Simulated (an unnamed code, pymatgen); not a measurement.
## What cell gives these lines?

Radiation: Cu Kα1 X-rays, λ = 1.54056 Å. One phase. Its formula is LiCu3S3. Its calculated density is 4.26 g/cm³.

Calculated pattern (pymatgen): kinematic powder X-ray diffraction, neutral independent atoms without anomalous dispersion, Lorentz-polarisation factor of an unpolarised beam without monochromator, isotropic B of 1 Å² (Cu), 1.15 Å² (S) and 2.02 Å² (Li). Listed are all lines between 10° and 60°.

```csv
2θ (°),d (Å),I
17.291,5.1242,6.1
26.063,3.4161,22.9
26.638,3.3436,27.6
28.048,3.1787,52.8
31.934,2.8002,49.9
34.993,2.5621,40.8
37.611,2.3895,0.1
38.028,2.3643,100.0
39.067,2.3038,4.4
42.054,2.1468,2.6
44.148,2.0497,1.6
44.514,2.0337,3.7
46.684,1.9441,16.0
52.309,1.7475,35.3
52.632,1.7375,42.6
53.611,1.7081,0.3
54.871,1.6718,28.9
55.659,1.6500,1.3
57.979,1.5893,0.9
59.652,1.5487,2.2
```

Find the lattice, the cell and the symmetry.

A cell with tetragonal axes accounts for every line: 1/d² = (h² + k²)/a² + l²/c². Least squares over the listed lines gives 1/a² = 0.089449 and 1/c² = 0.009521 Å⁻².

| 2θ (°) | 1/d² obs | hkl | 1/d² calc |
| --- | --- | --- | --- |
| 17.291 | 0.03808 | 002 | 0.03808 |
| 26.063 | 0.08569 | 003 | 0.08569 |
| 26.638 | 0.08945 | 100 | 0.08945 |
| 28.048 | 0.09897 | 101 | 0.09897 |
| 31.934 | 0.12754 | 102 | 0.12753 |
| 34.993 | 0.15234 | 004 | 0.15234 |
| 37.611 | 0.17514 | 103 | 0.17514 |
| 38.028 | 0.17890 | 110 | 0.17890 |
| 39.067 | 0.18842 | 111 | 0.18842 |
| 42.054 | 0.21698 | 112 | 0.21698 |
| 44.148 | 0.23803 | 005 | 0.23803 |
| 44.514 | 0.24179 | 104 | 0.24179 |
| 46.684 | 0.26459 | 113 | 0.26459 |
| 52.309 | 0.32747 | 105 | 0.32748 |
| 52.632 | 0.33124 | 114 | 0.33124 |
| 53.611 | 0.34276 | 006 | 0.34276 |
| 54.871 | 0.35779 | 200 | 0.35780 |
| 55.659 | 0.36732 | 201 | 0.36732 |
| 57.979 | 0.39587 | 202 | 0.39588 |
| 59.652 | 0.41692 | 115 | 0.41692 |

Cell: a = 3.3436 Å, c = 10.2484 Å; volume 114.6 Å³.

In the true structure no condition holds for general hkl: the lattice is primitive. The space group sets no further condition on zones or rows. Absences alone leave P4, P-4, P4/m, P422, P4mm, P-42m, P-4m2 and P4/mmm; intensities must choose among them.

Z = ρV/(1.6605 M) = 4.26 × 114.6/(1.6605 × 293.77) = 1.00, so Z = 1.

The pattern was computed from this structure, LiCu₃S₃, P4mm (no. 99):

| site | atom | x | y | z |
| --- | --- | --- | --- | --- |
| 1a | Cu | 0 | 0 | 0.5413 |
| 1b | Cu | 1/2 | 1/2 | 0.2548 |
| 1a | Cu | 0 | 0 | 0.9944 |
| 1b | S | 1/2 | 1/2 | 0.4925 |
| 1a | S | 0 | 0 | 0.2033 |
| 1a | S | 0 | 0 | 0.7860 |
| 1b | Li | 1/2 | 1/2 | 0.7406 |

The structure is made up (other elements in a known structure type) and was relaxed with DFT (PBE) in that symmetry; it need not be stable.

Wall times of the underlying runs (LiCu3S3), all on 4 threads of Arm Neoverse V2, shared host:

| program | run | level | atoms | k-mesh | cutoff | wall time |
| --- | --- | --- | --- | --- | --- | --- |
| pymatgen | X-ray powder pattern | – | – | – | – | 1.4 s |
| unnamed code | cell relaxation | PBE, spin-polarised | 7 | 8×8×3 | 420 eV | 86 s |

[Logs are printed without paths, hosts, clocks, repeated set-up lines and the standing remarks that a program may print on its own settings, such as how far it seeks lower states.]

[A formula made up here can match a known compound.]
